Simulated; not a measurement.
# InS (GaSe type monolayer): band gap by G0W0 on PBE, part 2 of 2

Aim: the quasiparticle gap of InS (GaSe type monolayer), starting from PBE.

PBE, then G0W0 on it, plane waves, PAW. Known limits of the many-body steps: not at the basis limit; coarse mesh for a sheet; no spin-orbit coupling.

So far. Step 2 (The PBE band structure): The gap is indirect, with the least direct gap 0.09 eV higher. Step 3 (G0W0 on the 6×6×1 mesh): The gap on the mesh goes from 1.86 eV to 3.19 eV, a correction of +1.33 eV. Between the two edge states, bare exchange in place of the xc potential would open the gap by 5.83 eV, and correlation takes back 4.50 eV.

## (3) G0W0 on the 6×6×1 mesh (continued)

Level of this step: G0W0 on PBE, plane waves, PAW; PAW set soft_1.

How the two edges are built up, in eV (the quasiparticle level is the starting level plus Σx plus Σc less Vxc):

| run | edge | start | Σx | Σc | Vxc | Z | QP |
| --- | --- | --- | --- | --- | --- | --- | --- |
| G0W0 | valence top | -6.41 | -16.17 | 1.59 | -13.99 | 0.75 | -7.00 |
| G0W0 | conduction bottom | -4.55 | -9.88 | -2.90 | -13.52 | 0.78 | -3.81 |

## (4) What spin-orbit coupling does to the gap

The many-body steps leave out spin-orbit coupling, so its effect is taken from a two-component run, with twice the bands.

This step: DFT, PBE with spin-orbit coupling, plane waves, PAW; PAW set soft_1.

Contents of input.yaml:

```yaml
crystal:
  lattice:
    - [3.8746893249, 0.0, 0.0]
    - [-1.9373446625, 3.3555793872, 0.0]
    - [0.0, 0.0, 33.6]
  atoms:
    - { symbol: In, position: [0.3333333333, 0.6666666667, 0.5416468943] }
    - { symbol: In, position: [0.3333333333, 0.6666666667, 0.4583531057] }
    - { symbol: S, position: [0.6666666667, 0.3333333333, 0.5771881512] }
    - { symbol: S, position: [0.6666666667, 0.3333333333, 0.4228118488] }
  periodic: [true, true, false]
kpoints:
  mp_grid: { grid: [6, 6, 1] }
  band_path:
    path:
      - [0.0, 0.0, 0.0]
      - [0.5, 0.0, 0.0]
      - [0.3333333333, 0.3333333333, 0.0]
      - [0.1, 0.1, 0.0]
    npoints: 1
hamiltonian:
  xc: pbe
  pseudopotentials: { kind: paw_fr, paw: { folder: soft_1 } }
scf:
  occupations: { method: fixed }
  n_extra_bands: 10
magnetization:
  noncollinear: true
  spin_orbit: true
output:
  eigenvalues: true
  forces: true
  stress: true
```

Run with:

```console
$ dft run input.yaml --threads 8 --pin off --max-ram 17510MiB --backend cpu --events-out ev --progress --plain --runs-dir out
```

Numbers of over 12 decimals in the logs are rounded to 6 here.

The log of the run:

```text
[...]
non-collinear run that drives no moment, with spin-orbit: no starting moment large enough to seed its density (crystal.atoms[].spin), no starting occupations that ask for one, no magnetisation constraint and no magnetic field, so the semilocal B_xc is pinned to zero
Crystal: 4 atoms, lattice volume = 436.861 Å³
Basis set: ecut = 420 eV, 8657 PW (Γ), exchange–correlation on 54×54×450 points (8 copies of the dense FFT grid, shifted against one another)
Bands: 48, of which v1, the nominal top of the filled ones, is band 38 counted from 1 (37 counted from 0)
Symmetry: 12 space group operations + 12 with time reversal
[...]
k-points: 7 of 36 (time reversal used)
Projection manifold: j_resolved (fully-relativistic pseudo-atomic orbitals)
[...]
SCF iter   1: F=—  HF=-13006.723089 eV  |F-HF|=—  |Δ(HF+E_count)|=         —  Δρ=1.88e-2  dr2=3.26e0  dr2_m=0.00e0 (ungated)  ethr=3.10e-3  |M|=0.00e0 ∫|m|=0.00e0 μB  |m|>n=0.0e0 m-floor=0.0e0 τ_xc=0.0e0  β_m=0.30  ⟨swp⟩=7.9  Hψ=1928  notcnv=0  defer=42
[...]
spin=Noncollinear: Resta preconditioning applied to the charge; magnetization (m_x, m_y, m_z) channels mix plain (no charge-response kernel on spin).
SCF iter   2: F=—  HF=-13005.995206 eV  |F-HF|=—  |Δ(HF+E_count)|=   7.28e-1  Δρ=1.01e-2  dr2=4.97e-1  dr2_m=0.00e0 (ungated)  ethr=3.10e-3  |M|=0.00e0 ∫|m|=0.00e0 μB  |m|>n=0.0e0 m-floor=0.0e0 τ_xc=0.0e0  β_m=0.37  ⟨swp⟩=4.4  Hψ=651  notcnv=0  defer=42
[...]
SCF iter   9: F=-13005.914398 eV  HF=-13005.914398 eV  |F-HF|=6.35e-10  |Δ(HF+E_count)|=   8.37e-8  Δρ=1.16e-6  dr2=5.06e-9  dr2_m=0.00e0 (ungated)  ethr=2.63e-10  |M|=0.00e0 ∫|m|=0.00e0 μB  |m|>n=0.0e0 m-floor=0.0e0 τ_xc=0.0e0  ⟨swp⟩=27.1  Hψ=2906  notcnv=0
SCF 1 converged in 9 iterations: F = -13005.914398 eV  dr2 = 5.06e-9
[...]
SCF converged after 9 iterations
Magnetization: |M| = 0.0000 μB,  M = (+0.0000, +0.0000, +0.0000) μB
Absolute magnetization: 0.0000 μB (∫|m|)
  site 0: m = (+0.0000, +0.0000, +0.0000) μB, |m| = 0.0000 μB  (R = 1.05 Å)
  site 1: m = (+0.0000, +0.0000, +0.0000) μB, |m| = 0.0000 μB  (R = 1.05 Å)
  site 2: m = (+0.0000, +0.0000, +0.0000) μB, |m| = 0.0000 μB  (R = 1.05 Å)
  site 3: m = (+0.0000, +0.0000, +0.0000) μB, |m| = 0.0000 μB  (R = 1.05 Å)
Free energy (F): -13005.914398 eV
[...]
Internal energy: -13005.914398 eV  (E = F + TS)
E sigma→0 (E₀):  -13005.914398 eV
Fermi energy:    -6.404869 eV
[...]
--- Forces (eV/Å), atoms counted from 1 ---
  atom   1  In    -0.00000000    -0.00000000     0.05619729
  atom   2  In    -0.00000000    -0.00000000    -0.05619729
  atom   3  S      0.00000000     0.00000000     0.06084544
  atom   4  S      0.00000000     0.00000000    -0.06084544
  max |Σ_I F_I| component: 3.70e-17 eV/Å
--- 2D stress c σ (N/m, compression-positive) ---
        1.078569       0.000000       0.000000
        0.000000       1.078569       0.000000
        0.000000       0.000000       0.000000
  P = ½ c Tr σ = 1.0786 N/m
--- Band table (eV; the first three rows and the last of 7) ---
  k-point 0: bands = [... 34 lower, -7.0197, -7.0197, -6.4863, -6.4863, -4.5462, -4.5462, -3.1237, -3.1237, ... 6 higher]
  k-point 1: bands = [... 34 lower, -7.3140, -7.3140, -6.4049, -6.4049, -3.6968, -3.6968, -2.4646, -2.4646, ... 6 higher]
  k-point 2: bands = [... 34 lower, -7.7612, -7.7612, -6.6627, -6.6627, -3.6529, -3.6529, -3.4109, -3.4109, ... 6 higher]
  k-point 6: bands = [... 34 lower, -7.8019, -7.7608, -7.3022, -7.2829, -3.7105, -3.6323, -2.8767, -2.8465, ... 6 higher]
  ° read free of the cell's end (the report's vacuum.weakly_bound_levels)
```

Elapsed: 6.1 s, on 8 threads of INTEL XEON PLATINUM 8581C at 2.10GHz (Emerald Rapids), shared host; peak memory 2.4 GiB.

Numbers from this step:

| Item | Value |
| --- | --- |
| gap | 1.854 eV |
| valence top at | k = (0.100, 0.100, 0.000) |
| conduction bottom at | Γ |
| least direct gap | 1.940 eV |
| cell height | 33.60 Å |
| thickness between outer atoms | 5.187 Å |
| ionisation potential (top face) | 6.400 eV |
| electron affinity (top face) | 4.546 eV |

The gap is that of PBE.

With spin-orbit coupling the PBE gap goes from 1.854 eV to 1.854 eV, a change of −0.0001 eV, read at the same corners and edge points and on the mesh. Added to the G0W0 gap, 3.184 eV (3.187 eV on the mesh, less 0.003 eV for edges off it), it gives 3.183 eV.

## (5) Results

```yaml
pbe_gap: 1.85 eV, indirect
g0w0_gap_on_the_mesh: 3.19 eV, from k = (0.000, 0.167, 0.000) to k = Γ
with_the_spin_orbit_change: 3.18 eV
gw_settings: 6×6×1 mesh, 404 empty bands, screening to 55 eV, PAW set soft_1 files
known_limits: not at the basis limit; coarse mesh for a sheet
```

What this shows: The correction moves the gap on the mesh from 1.86 eV to 3.19 eV (+1.33 eV): the valence edge shifts by −0.59 eV and the conduction edge by +0.74 eV on the run's own scale; in a sheet such absolute shifts are far from their band limit. Z is 0.75 and 0.78 at the edges, as usual for well-defined quasiparticles. The GW step took 68 s, about 31 times the 2.2 s of the PBE step. The run is at finite bands, cutoff and mesh; with a second rung (182 bands and 30 eV gave 3.20 eV, 423 bands and 55 eV 3.19 eV), a line in one over the bands estimates the limit at 3.18 eV on this mesh. The mesh in the plane is coarse for a sheet; gap and any exciton binding can still move on denser ones.

[Paths, hosts, dates, memory and timing lines, banners, echoed tables and standing remarks are left out of the program output.]

[Logs are printed without paths, hosts, clocks, repeated set-up lines and the standing remarks that a program may print on its own settings, such as how far it seeks lower states.]

[Runs of the session that timed out or met a known fault of the program may be left out.]

[Cells called generated may have been cut or substituted from an entry of the Crystallography Open Database or the Materials Project.]

[Hosts, paths, dates, database ids (printed as entryN), source tags and the programs' standing remarks are cut or masked in the printed files.]
